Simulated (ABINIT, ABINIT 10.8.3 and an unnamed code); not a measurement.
# Rb2H6Pt (Fm-3m): Bethe-Salpeter spectra with ABINIT

Aim: the absorption spectrum of Rb2H6Pt (Fm-3m) with electron-hole interaction, and what each part of the kernel does.

Method: LDA and many-body steps on it, plane waves, in ABINIT 10.8.3 and the unnamed code.

Report form: the programs' logs are mostly left out.

### 1. The starting structure

Symmetry: Fm-3m, No. 225, cubic system. The conventional cell has a = 8.522 Å, b = 8.522 Å, c = 8.522 Å, α = 90.00°, β = 90.00°, γ = 90.00°. Rb has 12 H at 3.05 Å nearest. H has 1 Pt at 1.64 Å and 4 H at 2.32 Å and 4 Rb at 3.05 Å nearest. Pt has 6 H at 1.64 Å nearest. Farther neighbours are not listed.

Structure file:

```cif
data_structure
_symmetry_space_group_name_H-M 'Fm-3m'
_symmetry_Int_Tables_number 225
_cell_length_a 8.5216
_cell_length_b 8.5216
_cell_length_c 8.5216
_cell_angle_alpha 90.000
_cell_angle_beta 90.000
_cell_angle_gamma 90.000
_cell_volume 618.82
loop_
_atom_site_label
_atom_site_type_symbol
_atom_site_symmetry_multiplicity
_atom_site_Wyckoff_symbol
_atom_site_fract_x
_atom_site_fract_y
_atom_site_fract_z
_atom_site_occupancy
Rb1 Rb 8 c 0.25000 0.25000 0.75000 1
H1 H 24 e 0.00000 0.00000 0.80731 1
Pt1 Pt 4 a 0.00000 0.00000 0.00000 1
```

The cell and positions are those that the Materials Project relaxed with its own functionals (PBE, PBE+U or r2SCAN), kept fixed. Spin-orbit coupling is left out unless a step names it.

### 2. Empty states on the mesh, 2×2×2 mesh, 104 bands

This step: ABINIT 10.8.3; DFT, LDA, plane waves, norm-conserving pseudopotentials.

The sums over transitions need many empty states on a uniform mesh; this step solves for them.

Contents of run.abi:

```
acell 3*1.0 Angstrom
rprim 
  0.000000000000 4.260795920000 4.260795920000
  4.260795920000 0.000000000000 4.260795920000
  4.260795920000 4.260795920000 0.000000000000
ntypat 3
znucl 37 1 78
natom 9
typat 1 1 2 2 2 2 2 2 3
xred 
  0.750000000000 0.750000000000 0.750000000000
  0.250000000000 0.250000000000 0.250000000000
  0.807305340000 0.807305340000 0.192694660000
  0.192694660000 0.807305340000 0.192694660000
  0.807305340000 0.192694660000 0.192694660000
  0.192694660000 0.192694660000 0.807305340000
  0.807305340000 0.192694660000 0.807305340000
  0.192694660000 0.807305340000 0.807305340000
  0.000000000000 0.000000000000 0.000000000000
pp_dirpath "pseudos"
pseudos "Rb.upf, H.upf, Pt.upf"
ecut 34
ngkpt 2 2 2
nshiftk 1
shiftk 0 0 0
kptopt 1
chksymbreak 0
iscf -2
irdden 1
istwfk *1
nband 104
nbdbuf 8
tolwfr 1e-09
nstep 60
prtvol 0
indata_prefix "in"
outdata_prefix "out"
tmpdata_prefix "tmp"
```

Started as:

```
$ OMP_NUM_THREADS=1 mpirun -n 4 abinit run.abi > log
```

This step gave:

- gap: 3.783 eV
- k of the valence top: 0.5, 0.5, 0
- k of the conduction bottom: 0.5, 0.5, 0
- least direct gap: 3.783 eV
- k points computed: 3
- lowest point of the top converged band, above the valence top: 32.32 eV

On this mesh the gap is 3.783 eV.

The density comes from a self-consistent run that is not shown.

### 3. Screening, 2×2×2 mesh, 96 bands, screening to 98 eV

The RPA dielectric matrix is built and inverted for each q.

This step: RPA screening on LDA, plane waves, norm-conserving pseudopotentials.

run.abi, as its differences from that of step 2:

```diff
@@ -27,10 +27,11 @@
 chksymbreak 0
-iscf -2
-irdden 1
 istwfk *1
-nband 104
-nbdbuf 8
-tolwfr 1e-09
-nstep 60
-prtvol 0
+occopt 1
+irdwfk 1
+optdriver 3
+nband 96
+ecuteps 3.6
+inclvkb 2
+awtr 1
+symchi 1
 indata_prefix "in"
```

This step gave:

```yaml
eps_infinity_with_local_fields_on_this_mesh_along_the_program_s_q_direction: 2.806
the_same_without_local_fields: 3.613
plasma_frequency: 19.35 eV
plane_waves_in_the_screening_matrix: 331
```

Local fields lower ε∞ by 22 %. On a Γ-centred mesh this coarse the value itself is usually too large, while a short band sum pulls it down.

### 4. Self-energy, 2×2×2 mesh, 96 bands, screening to 98 eV

The self-energy is evaluated for the states that the input lists, and the levels follow from it, in one-shot runs by the linearised quasiparticle equation.

This step: G0W0 on LDA, plane waves, norm-conserving pseudopotentials.

run.abi, as its differences from that of step 3:

```diff
@@ -30,8 +30,17 @@
 irdwfk 1
-optdriver 3
+optdriver 4
 nband 96
+gwcalctyp 0
+ecutsigx 34
+symsigma 1
+nkptgw 2
+kptgw 
+  0.5000000000 0.5000000000 0.0000000000
+  0.0000000000 0.0000000000 0.0000000000
+bdgw 
+  20 23
+  19 24
 ecuteps 3.6
-inclvkb 2
-awtr 1
-symchi 1
+irdscr 1
+ppmodel 1
 indata_prefix "in"
```

Numbers from this step:

```yaml
g0w0_gap_on_the_points_computed: 6.056 eV
starting_gap_on_the_mesh: 3.783 eV
k_of_the_valence_top: 0.5, 0.5, 0
k_of_the_conduction_bottom: 0.5, 0.5, 0
least_direct_g0w0_gap_on_the_computed_points: 6.056 eV
```

The gap on the mesh goes from 3.78 eV to 6.06 eV, a correction of +2.27 eV.

The gap opens by 2.273 eV; the next steps shift the empty bands rigidly by 2.273 eV.

### 5. Excitons

Optical absorption needs the electron-hole interaction, solved here in a basis of vertical transitions on the mesh.

This step: Bethe-Salpeter equation on LDA with a scissors shift, plane waves, norm-conserving pseudopotentials.

run.abi, as its differences from that of step 4:

```diff
@@ -30,17 +30,17 @@
 irdwfk 1
-optdriver 4
-nband 96
-gwcalctyp 0
-ecutsigx 34
-symsigma 1
-nkptgw 2
-kptgw 
-  0.5000000000 0.5000000000 0.0000000000
-  0.0000000000 0.0000000000 0.0000000000
-bdgw 
-  20 23
-  19 24
+optdriver 99
+bs_calctype 1
+mbpt_sciss 2.273 eV
+bs_loband 13
+nband 30
+bs_exchange_term 1
+bs_coulomb_term 11
+bs_coupling 0
+bs_algorithm 1
+bs_freq_mesh 0 12 0.1 eV
+zcut 0.15 eV
 ecuteps 3.6
+ecutwfn 17
+inclvkb 2
 irdscr 1
-ppmodel 1
 indata_prefix "in"
```

This step gave:

- direct gap of the transition levels: 6.056 eV
- transitions in the window: 648
- first strong exciton (over a fiftieth of the strongest listed): 4.845 eV
- lowest state: 4.778 eV
- binding of the lowest state below the direct gap: 1.278 eV
- Coulomb term of one mesh cell: 1.358 eV

The binding is 0.94 times the screened Coulomb term of one mesh cell (1.36 eV), so it is not shown settled.

The lowest state lies at 4.778 eV, 1.278 eV under the direct gap.

Lines within 3 meV are set at the lowest of them, and the highest group, which the list may cut short, is left out. Exciton lines, with heights relative to the strongest:

```
position (eV)  lines merged  oscillator strength, relative
        4.778             1                            0.0
        4.845             1                             29
        4.849             1                             29
        4.949             1                             65
        4.954             1                             65
        4.958             1                            100
        5.045             1                            0.3
        5.221             2                            0.6
        5.535             2                            1.4
        5.599             1                            2.6
        5.667             1                             23
        5.689             1                            4.1
        5.699             1                             31
```

The ε₂ has structure finer than the step of the table below, so its rows give means over 0.5 eV, whole bins alone (the curve runs from 0 to 11.9 eV). Peaks (eV: height): BSE 4.90: 3.16, 6.00: 4.87, 6.60: 5.94, 7.10: 5.14, 8.30: 2.63, 9.60: 3.10; no electron-hole interaction 6.10: 2.87, 6.80: 3.63, 7.60: 6.73, 8.50: 6.62, 9.20: 3.36, 10.60: 3.31; Kohn-Sham, no shift 3.80: 3.04, 4.50: 3.58, 5.40: 7.17, 6.20: 6.72, 6.90: 3.49, 8.40: 3.31.

Mean over the three Cartesian directions of q; broadening 0.15 eV; transition window only. Limits: finite bands, cutoff and mesh; no spin polarisation; d states lean on the start; no spin-orbit coupling; coarse k mesh; exciton not shown settled in the k mesh. ε₂ against photon energy; means over each step:

```
photon energy (eV)      BSE  no electron-hole interaction  Kohn-Sham, no shift
               0.5  0.00531                       0.00318              0.00972
               1.0   0.0110                       0.00651               0.0208
               1.5   0.0178                        0.0102               0.0352
               2.0   0.0264                        0.0147               0.0569
               2.5   0.0385                        0.0201               0.0969
               3.0   0.0573                        0.0272                0.205
               3.5   0.0916                        0.0372                 1.10
               4.0    0.175                        0.0525                 1.72
               4.5    0.661                        0.0790                 2.67
               5.0     2.25                         0.137                 3.14
               5.5     2.27                         0.366                 4.85
               6.0     3.89                          1.92                 5.51
               6.5     4.34                          1.67                 2.95
               7.0     4.05                          3.06                 2.28
               7.5     2.61                          4.48                0.701
               8.0     1.40                          4.21                 1.02
               8.5     2.01                          5.29                 2.50
               9.0     1.15                          2.43                 1.90
               9.5     2.76                          1.34                0.739
              10.0     1.72                         0.606                0.272
              10.5    0.843                          2.08                0.327
              11.0    0.355                          2.05                0.242
              11.5    0.394                          1.51                0.761
```

### 6. Triplet (no exchange term)

run.abi, as its differences from that of step 5:

```diff
@@ -33,5 +33,5 @@
 mbpt_sciss 2.273 eV
-bs_loband 13
-nband 30
-bs_exchange_term 1
+bs_loband 16
+nband 25
+bs_exchange_term 0
 bs_coulomb_term 11
@@ -39,3 +39,3 @@
 bs_algorithm 1
-bs_freq_mesh 0 12 0.1 eV
+bs_freq_mesh 0 10 0.1 eV
 zcut 0.15 eV
```

The lowest triplet lies at 4.589 eV; without spin-orbit coupling triplets are dark, so no spectrum is read.

### 7. Beyond Tamm-Dancoff

run.abi, as its differences from that of step 6:

```diff
@@ -35,5 +35,5 @@
 nband 25
-bs_exchange_term 0
+bs_exchange_term 1
 bs_coulomb_term 11
-bs_coupling 0
+bs_coupling 1
 bs_algorithm 1
```

This step gave:

| Property | Result |
| --- | --- |
| direct gap of the transition levels | 6.056 eV |
| transitions in the window | 192 |
| lowest state | 4.78 eV |
| binding of the lowest state below the direct gap | 1.276 eV |
| Coulomb term of one mesh cell | 1.358 eV |

The binding is 0.94 times the screened Coulomb term of one mesh cell (1.36 eV), so it is not shown settled.

The lowest state lies at 4.780 eV, 1.276 eV under the direct gap.

Mean over the three Cartesian directions of q; broadening 0.15 eV; transition window only. Limits: finite bands, cutoff and mesh; no spin polarisation; d states lean on the start; no spin-orbit coupling; coarse k mesh; exciton not shown settled in the k mesh. ε₂ against photon energy; read off at these points:

```
photon energy (eV)      BSE  no electron-hole interaction  Kohn-Sham, no shift
              0.00        0                             0                    0
              0.30  0.00267                        0.0017               0.0054
              0.50  0.00443                        0.0029               0.0091
              0.80   0.0073                        0.0047               0.0151
              1.10   0.0103                        0.0066               0.0219
              1.40   0.0138                        0.0087                 0.03
              1.60   0.0163                        0.0101               0.0365
              1.90   0.0208                        0.0126               0.0487
              2.20   0.0262                        0.0153               0.0657
              2.40   0.0305                        0.0174               0.0814
              2.70   0.0385                        0.0209                0.117
              3.00   0.0493                        0.0252                0.187
              3.20   0.0589                        0.0285                0.283
              3.50   0.0791                        0.0346                0.777
              3.80    0.112                        0.0425                 3.03
              4.10    0.176                         0.053                 1.08
              4.30    0.264                        0.0623                 1.51
              4.60    0.683                        0.0815                 3.14
              4.90     2.95                         0.113                 3.24
              5.10     1.78                         0.146                 2.59
              5.40     1.21                         0.245                 7.16
              5.70     3.86                         0.573                 3.25
              5.90     4.01                          1.55                 4.67
              6.00     4.46                          2.70                 6.18
              6.20     2.34                          1.81                 6.70
              6.50     5.13                          1.20                 2.06
              6.60     5.24                          1.70                 1.71
              6.80     2.43                          3.62                 2.71
              7.00     3.24                          2.71                 2.50
              7.20     4.62                          3.06                 1.09
              7.30     4.17                          2.50                0.752
              7.60     1.33                          6.72                0.441
              7.80    0.855                          4.26                0.248
              8.10     1.35                          4.08                0.149
              8.40     2.70                          6.51                0.105
              8.60     1.47                          4.58               0.0865
              8.90    0.518                          1.71               0.0685
              9.20    0.209                          3.30                0.063
              9.50    0.124                         0.974               0.0569
              9.70   0.0962                         0.602               0.0427
             10.00   0.0718                         0.298               0.0340
```

### 8. Dielectric constant by perturbation theory

This step: unnamed code; DFT, LDA, linear response to an electric field, plane waves, PAW.

The response to a uniform field gives ε∞, a yardstick for the screening that GW builds on its mesh.

Contents of input.yaml:

```yaml
crystal:
  lattice:
    - [0.0, 4.26079592, 4.26079592]
    - [4.26079592, 0.0, 4.26079592]
    - [4.26079592, 4.26079592, 0.0]
  atoms:
    - { symbol: Rb, position: [0.75, 0.75, 0.75] }
    - { symbol: Rb, position: [0.25, 0.25, 0.25] }
    - { symbol: H, position: [0.80730534, 0.80730534, 0.19269466] }
    - { symbol: H, position: [0.19269466, 0.80730534, 0.19269466] }
    - { symbol: H, position: [0.80730534, 0.19269466, 0.19269466] }
    - { symbol: H, position: [0.19269466, 0.19269466, 0.80730534] }
    - { symbol: H, position: [0.80730534, 0.19269466, 0.80730534] }
    - { symbol: H, position: [0.19269466, 0.80730534, 0.80730534] }
    - { symbol: Pt, position: [0.0, 0.0, 0.0] }
kpoints:
  mp_grid: { grid: [4, 4, 4] }
hamiltonian:
  xc: lda
scf:
  occupations: { method: fixed }
dielectric: {}
```

Started as:

```
$ dft run input.yaml --threads 4 --pin off --max-ram 7372MiB --backend cpu --events-out ev --progress --plain --runs-dir out
```

Run time: 21 s. Hardware: 4 threads; peak memory 0.63 GiB.

The field response gives a mean ε∞ of 2.81, which the model screening below takes as its input.

### 9. Model screening

This step: ABINIT 10.8.3; Bethe-Salpeter equation on LDA with a scissors shift, plane waves, norm-conserving pseudopotentials.

run.abi, as its differences from that of step 7:

```diff
@@ -33,9 +33,9 @@
 mbpt_sciss 2.273 eV
-bs_loband 16
-nband 25
+bs_loband 13
+nband 30
 bs_exchange_term 1
-bs_coulomb_term 11
-bs_coupling 1
-bs_algorithm 1
-bs_freq_mesh 0 10 0.1 eV
+bs_coulomb_term 21
+bs_coupling 0
+bs_algorithm 2
+bs_freq_mesh 0 12 0.1 eV
 zcut 0.15 eV
@@ -44,3 +44,6 @@
 inclvkb 2
-irdscr 1
+mdf_epsinf 2.81
+irdden 1
+bs_haydock_niter 300
+bs_haydock_tol -0.02 0
 indata_prefix "in"
```

Started as:

```
$ OMP_NUM_THREADS=1 mpirun -n 4 abinit run.abi > log
```

Numbers from this step:

```
direct gap of the transition levels : 6.056 eV
transitions in the window           : 648
Coulomb term of one mesh cell       : 1.357 eV
```

### 10. Empty states on the mesh, 4×4×4 mesh, 42 bands

This step: DFT, LDA, plane waves, norm-conserving pseudopotentials.

run.abi, as its differences from that of step 9:

```diff
@@ -22,28 +22,15 @@
 ecut 34
-ngkpt 2 2 2
+ngkpt 4 4 4
 nshiftk 1
-shiftk 0 0 0
-kptopt 1
+shiftk 0.11 0.21 0.31
+kptopt 3
 chksymbreak 0
+iscf -2
+irdden 1
 istwfk *1
-occopt 1
-irdwfk 1
-optdriver 99
-bs_calctype 1
-mbpt_sciss 2.273 eV
-bs_loband 13
-nband 30
-bs_exchange_term 1
-bs_coulomb_term 21
-bs_coupling 0
-bs_algorithm 2
-bs_freq_mesh 0 12 0.1 eV
-zcut 0.15 eV
-ecuteps 3.6
-ecutwfn 17
-inclvkb 2
-mdf_epsinf 2.81
-irdden 1
-bs_haydock_niter 300
-bs_haydock_tol -0.02 0
+nband 42
+nbdbuf 4
+tolwfr 1e-09
+nstep 60
+prtvol 0
 indata_prefix "in"
```

Numbers from this step:

- gap: 3.817 eV
- k of the valence top: -0.4725, -0.4475, 0.0775
- k of the conduction bottom: -0.4725, -0.4475, 0.0775
- least direct gap: 3.817 eV
- k points computed: 64
- lowest point of the top converged band, above the valence top: 11.18 eV

On this mesh the gap is 3.817 eV.

### 11. Denser, shifted k mesh (4×4×4)

This step: Bethe-Salpeter equation on LDA with a scissors shift, plane waves, norm-conserving pseudopotentials.

run.abi, as its differences from that of step 10:

```diff
@@ -27,10 +27,23 @@
 chksymbreak 0
-iscf -2
+istwfk *1
+occopt 1
+irdwfk 1
+optdriver 99
+bs_calctype 1
+mbpt_sciss 2.273 eV
+bs_loband 13
+nband 30
+bs_exchange_term 1
+bs_coulomb_term 21
+bs_coupling 0
+bs_algorithm 2
+bs_freq_mesh 0 12 0.1 eV
+zcut 0.15 eV
+ecuteps 3
+ecutwfn 17
+inclvkb 2
+mdf_epsinf 2.81
 irdden 1
-istwfk *1
-nband 42
-nbdbuf 4
-tolwfr 1e-09
-nstep 60
-prtvol 0
+bs_haydock_niter 300
+bs_haydock_tol -0.02 0
 indata_prefix "in"
```

Numbers from this step:

| Property | Result |
| --- | --- |
| direct gap of the transition levels | 6.090 eV |
| transitions in the window | 5184 |
| Coulomb term of one mesh cell | 0.6783 eV |

(Part 1 of 2 ends here.)

[Paths, hosts, dates, memory and timing lines, banners, echoed tables and standing remarks are left out of the program output.]

[Logs are printed without paths, hosts, clocks, repeated set-up lines and the standing remarks that a program may print on its own settings, such as how far it seeks lower states.]

[Runs of the session that timed out or met a known fault of the program may be left out.]

[Hosts, paths, dates, database ids (printed as entryN), source tags and the programs' standing remarks are cut or masked in the printed files.]

[G0W0 gaps are taken among the corrected bands and points alone; a level outside them can change the order at an edge.]

[Where the unnamed code stands beside ABINIT at settings called matched, ABINIT's density can come from a denser mesh and the files from another edition; pairs whose starting gaps differed by over 0.03 eV were left out, so agreement reads better than it is.]
